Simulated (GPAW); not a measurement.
Records of electronic-structure calculations.

**1T-SnBr2 monolayer: simulated STM images**

The cell holds 3 atoms: 2 Br and 1 Sn. Its edges and angles: a = 4.395 Å, b = 4.395 Å, c = 21.315 Å, α = 90.0°, β = 90.0°, γ = 120.0°. Vacuum lies along c.

```xyz
3
Lattice="4.3948 0.0000 0.0000 -2.1974 3.8060 0.0000 0.0000 0.0000 21.3148" Properties=species:S:1:pos:R:3
Br    2.1974    1.2687    9.0000
Sn    0.0000    0.0000   10.6574
Br    0.0000    2.5374   12.3148
```

```yaml
method: GPAW, PAW setups; slab in vacuum (and 1 further level or step)
program: GPAW 26.7.0
settings_of_one_run: mode pw, cutoff 400 eV, PBE, k mesh (9, 9), fermi-dirac smearing, smearing width 0.05 eV, nbands 200, dipole on, probe 6.8 Å, height 3 Å, vac 9 Å, STM (-0.5, 0.5) V
cost: 3 runs, 10 min in all on 1 thread of Intel Xeon Platinum 8375C at 2.90GHz (Ice Lake), shared host (the runs of this entry)
notes: The layer’s cell and atoms come from the relaxation; spin-orbit coupling and temperature are left out.
work_function_upper_and_lower_face_fermi_level_placed_in_the_gap_by_the_smearing: 5.345 and 5.340 eV
ionisation_energy_from_the_upper_face_highest_filled_level_on_the_mesh: 6.51 eV
electron_affinity_from_the_upper_face_lowest_empty_kohn_sham_level_on_the_mesh: 4.35 eV
dipole_along_the_normal: -6.5e-4 e Å
```

With plane waves and PBE the ionisation energy from the upper face is 6.51 eV and the Kohn-Sham electron affinity 4.35 eV. The levels nearest the Fermi level on the mesh lie 2.16 eV apart, so the slab is gapped there: the smearing puts the Fermi level inside the gap, and from either face the ionisation energy is the work function plus 1.2 eV. Both are Kohn-Sham levels on the mesh, and semilocal gaps are too small, so the affinity tends to come out too large and the ionisation energy too small.

[Logs are printed without paths, hosts, clocks, repeated set-up lines and the standing remarks that a program may print on its own settings, such as how far it seeks lower states.]

[Hosts, paths, dates, database ids (printed as entryN), source tags and the programs' standing remarks are cut or masked in the printed files.]
